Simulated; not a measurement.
# How strongly the parts of twisted fluorographene monolayer on bilayer, 38.21° (84 atoms) bind: runs compared

How much energy holds the two parts of twisted fluorographene monolayer on bilayer, 38.21° (84 atoms) together, how does it fall off with distance, and how much does it hang on the functional?

Computed with an electronic-structure code: Kohn-Sham DFT, PBE+D3(BJ), PAW (set soft_2), plane waves.

## (1) The cell as built

The cell holds 84 atoms: 42 C and 42 F. Its edges and angles: a = 6.879 Å, b = 6.879 Å, c = 31.440 Å, α = 90.0°, β = 90.0°, γ = 120.0°. It derives from CF (fluorographene). Fluorographene (a = 2.6 Å) under fluorographene (a = 2.6 Å), monolayer on bilayer, commensurate cell of 7 unit cells a layer, twist 38.21 deg; facing planes 2.85, 2.87 Å apart; 16 Å of vacuum; layers as built, displaced by a Gaussian of 0.01 Å. Regions: layer 1, 28 atoms (14 C and 14 F); layer 2, 28 atoms (14 C and 14 F); layer 3, 28 atoms (14 C and 14 F). Vacuum lies along c.

Limits known from the start: The cell is under 6 Å thick along two periodic directions, so every atom has periodic images of itself close by, which move with it and show among its neighbours and in g(r).

## (2) The reference run

The reference is a single point at the end of the relaxation.

The parts (lower: layer 1 and layer 2 and upper: layer 3) keep their atoms where they stand in it, and shifted cells move the upper part rigidly.

Its input, with most atom lines left out:

```yaml
crystal:
  lattice:
    - [6.879, 0.0, 0.0]
    - [-3.4395, 5.95739, 0.0]
    - [0.0, 0.0, 31.44]
  atoms:
    - { symbol: C, position: [0.1898, 0.23762, 0.31595] }
    - { symbol: C, position: [0.23735, 0.0471, 0.30027] }
    - { symbol: F, position: [0.19005, 0.23782, 0.35956] }
    - { symbol: F, position: [0.23755, 0.04735, 0.25665] }
    - { symbol: C, position: [0.33265, 0.66617, 0.31593] }
    - { symbol: C, position: [0.38026, 0.47571, 0.30026] }
    - { symbol: F, position: [0.33279, 0.66627, 0.35954] }
    [... atom lines 8 to 84 left out ...]
kpoints:
  mp_grid: { grid: [3, 3, 1] }
hamiltonian:
  xc: pbe
  dispersion: d3bj
scf:
  occupations: { method: fermi_dirac, width: 0.025 }
output:
  forces: true
  populations: true
  dos:
    method: { smearing: { sigma: 0.15 } }
    de: 0.1
    projected:
      site_lists:
        C: [C]
        F: [F]
        layer_1: [0, 1, 2, 3, 4, 5, 6, 7, 8, 9, 10, 11, 12, 13, 14, 15, 16, 17, 18, 19, 20, 21, 22, 23, 24, 25, 26, 27]
        layer_2: [28, 29, 30, 31, 32, 33, 34, 35, 36, 37, 38, 39, 40, 41, 42, 43, 44, 45, 46, 47, 48, 49, 50, 51, 52, 53, 54, 55]
        layer_3: [56, 57, 58, 59, 60, 61, 62, 63, 64, 65, 66, 67, 68, 69, 70, 71, 72, 73, 74, 75, 76, 77, 78, 79, 80, 81, 82, 83]
  eigenvalues: true
  write_density: true
  write_potential: true
  volumetric_format: npy
  elf: true
```

```
free energy per atom   : -529.1606 eV/atom
r.m.s. force component : 0.0079 eV/Å
```

Filled and empty levels are parted by 3.05 eV on the run's k-points; the mesh holds the band edges only if they fold onto it, so the gap at this level can be narrower or closed, while semilocal functionals tend to narrow gaps against experiment.

## (3) The runs

Each row is one run, on 4 threads of Arm Neoverse V1, shared host. The free energy is the program's total, comparable only between runs with the same functional, potentials and atoms, or as a whole against its parts.

```
                                 run  atoms    outcome  ionic steps, all passes  free energy (eV)     time  host memory (GiB)
           Single point at the start     84  converged                        -        -44449.060     89 s                6.6
                          Relaxation     84  converged                        4        -44449.492  4.3 min                6.7
Single point at the relaxed geometry     84  converged                        -        -44449.492    3 min                7.0
                The lower part alone     56  converged                        -        -29632.881     91 s                4.8
                The upper part alone     28  converged                        -        -14816.273     32 s                2.7
          Upper part moved by +0.3 Å     84  converged                        -        -44449.450  1.9 min                6.5
          Upper part moved by -0.3 Å     84  converged                        -        -44449.441  1.9 min                6.5
          Upper part moved by +0.8 Å     84  converged                        -        -44449.360  1.9 min                6.5
          Upper part moved by +1.6 Å     84  converged                        -        -44449.268  1.9 min                6.5
            Upper part moved by +3 Å     84  converged                        -        -44449.207  1.7 min                6.5
                     Whole cell, LDA     84  converged                        -        -43499.716     87 s                6.4
                     Lower part, LDA     56  converged                        -        -28999.765     46 s                4.4
                     Upper part, LDA     28  converged                        -        -14499.799     18 s                2.4
           Whole cell, revPBE+D3(BJ)     84  converged                        -        -44558.649     84 s                6.6
           Lower part, revPBE+D3(BJ)     56  converged                        -        -29705.650     47 s                4.6
           Upper part, revPBE+D3(BJ)     28  converged                        -        -14852.654     17 s                2.5
```

In some runs the program notes that the exchange-correlation potential is rough where the density is thin.

## (4) Interaction energy

Whole cell less its two parts, each frozen at the geometry of the whole and solved in the same cell with the same functional, so that energy zeros cancel. The upper part is 'layer 3' and the lower part 'layer 1 and layer 2', so the cut is under the top layer, which needn't be the twisted interface. The nearest atoms of the two parts stand 2.83 Å apart. The face is 40.98 Å².

```
   functional  interaction energy (eV)  of it, the added dispersion term (eV)  per area (meV/Å²)  per area (J/m²)  per atom of the upper part (meV)
   PBE+D3(BJ)                   -0.338                                 -0.344               -8.3            -0.13                             -12.1
          LDA                   -0.152                                      -               -3.7            -0.06                              -5.4
revPBE+D3(BJ)                   -0.345                                 -0.479               -8.4            -0.14                             -12.3
```

## (5) Energy against separation

The upper part is moved rigidly along the normal from its place in the reference.

```
shift (Å)  energy change (eV)  per area (meV/Å²)  share of the binding lost (%)  gap (eV)
     -0.3               0.050               1.23                              -                3.04
     +0.0               0.000               0.00                              -                3.05
     +0.3               0.042               1.02                             12                3.06
     +0.8               0.132               3.23                             39                3.08
     +1.6               0.224               5.46                             66                3.09
     +3.0               0.285               6.95                             84                3.10
```

## (6) Levels of whole and parts

```
      cell  gap (eV)  vacuum level at the upper face, over the highest filled level, or over E_F where no gap is given (eV)  moment (μB)
     whole                3.05                                                                                                   7.69      no spin
lower part                3.10                                                                                                   7.69      no spin
upper part                3.21                                                                                                   7.69      no spin
```

## (7) What came out

The parts bind with 8.3 meV/Å² (0.338 eV for the cell) at the level PBE+D3(BJ). The added dispersion term contributes -0.344 eV, the functional itself 0.006 eV. At this one geometry the functionals range from -8.4 (revPBE+D3(BJ)) to -3.7 meV/Å² (LDA). The curvature over ±0.3 Å is 0.40×10²⁰ N/m³. At +3.0 Å, 84 % of the binding is lost; the shift also narrows the vacuum to the periodic image. On the run's k-points the gap of the whole, 3.05 eV, lies 0.042 eV under the smaller of the parts'.

**Limits.** The parts are frozen, so the energy of their deformation isn't counted. No correction is made for dipoles across the vacuum, and the parts also feel their periodic images through it.

The DFT runs together took 25 min of wall time.

[Logs are printed without paths, hosts, clocks, repeated set-up lines and the standing remarks that a program may print on its own settings, such as how far it seeks lower states.]

[Hosts, paths, dates, database ids (printed as entryN), source tags and the programs' standing remarks are cut or masked in the printed files.]
